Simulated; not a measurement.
# KMgF3 in NaMgF3: predicting the transmission of electrons through a thicker layer

Set-up. Plane waves with PAW datasets, r2SCAN. A layer of KMgF3 (perovskite 001) is set into NaMgF3 (perovskite 001), which serves as both leads, on a net of side 3.93 Å (strains of 0.0 and −3.0 % against typed lattice constants near PBE's; against this functional's own they differ, even in sign), with spacings from relaxations of each crystal; the joins are as laid, not relaxed. T is the transmission of one spin for electrons 0.15 eV into the lead's conduction band (from the first grid energy with a channel), at the zone centre across the current, summed over the channels open there; d is the cell's length less the lead's stretch. The conduction offset, layer less lead, is +1.43 eV between the band edges, whatever their valley.

Runs in hand:

| stack (planes) | d (Å) | T |
| --- | --- | --- |
| NaMgF3 10 / KMgF3 2 | 3.97 | 0.127 |
| NaMgF3 10 / KMgF3 4 | 7.99 | 6.22e−3 |
| NaMgF3 10 / KMgF3 6 | 12.00 | 3.16e−4 |

**Question.** A further stack, NaMgF3 10 / KMgF3 8, has d = 16.01 Å. Fit T ∝ exp(−βd) to the rows shown and predict its T.

**Worked fit.** Take y = ln T: −2.06, −5.08 and −8.06. The means are d = 7.99 Å and y = −5.07; Σ(Δd Δy) = −24.09 and Σ(Δd)² = 32.24, so the slope is −0.747 Å⁻¹ (β = 0.747 Å⁻¹). At d = 16.01 Å, y = −5.07 − 0.747 × 8.02 = −11.06, or T = 1.57e−5.

**The withheld run.** The run gave T = 1.50e−5. The prediction is 1.05 times that, a miss under 10 %.

**Limits.** The energy is tied to a grid of 0.13 eV, and to each cell's own Fermi level, so its depth in the band drifts by up to a step between stacks, which bends ln T. Semilocal functionals make gaps too small, often by an eV or more, which enters masses, offsets and β. No spin-orbit coupling. Series are chosen for lead steps under 40 meV (30 for wells), a barrier that blocks and a steady trend in the rows shown; the data set holds 236 series of this kind, and not all pass.

Measured cost of this study's runs, whether or not they are used above (r2SCAN), all on 4 threads of Arm Neoverse V1, shared host:

| run | formula | atoms | k-mesh | cutoff | runs | wall time |
| --- | --- | --- | --- | --- | --- | --- |
| cell relaxation | NaMgF3 | 5 | 6×6×6 | 500 eV | 1 | 10 s |
| SCF and bands | NaMgF3 | 5 | 6×6×6 | 500 eV | 1 | 6.7 s |
| cell relaxation | KMgF3 | 5 | 6×6×6 | 500 eV | 1 | 12 s |
| SCF and bands | KMgF3 | 5 | 6×6×6 | 500 eV | 1 | 6.5 s |
| SCF and transmission | KNa5Mg6F18 | 30 | 6×6×1 | 500 eV | 1 | 53 s |
| SCF and transmission | K2Na5Mg7F21 | 35 | 6×6×1 | 500 eV | 1 | 71 s |
| SCF and transmission | K3Na5Mg8F24 | 40 | 6×6×1 | 500 eV | 1 | 94 s |
| SCF, transmission and DOS | K4Na5Mg9F27 | 45 | 6×6×1 | 500 eV | 2 | 1.9 to 2 min each |
| align-bands (post-processing) | K4Na5Mg9F27 | 45 | – | – | 1 | 0.1 s |
| relaxation of atoms | K4Na5Mg9F27 | 45 | 6×6×1 | 500 eV | 1 | 3.5 min |
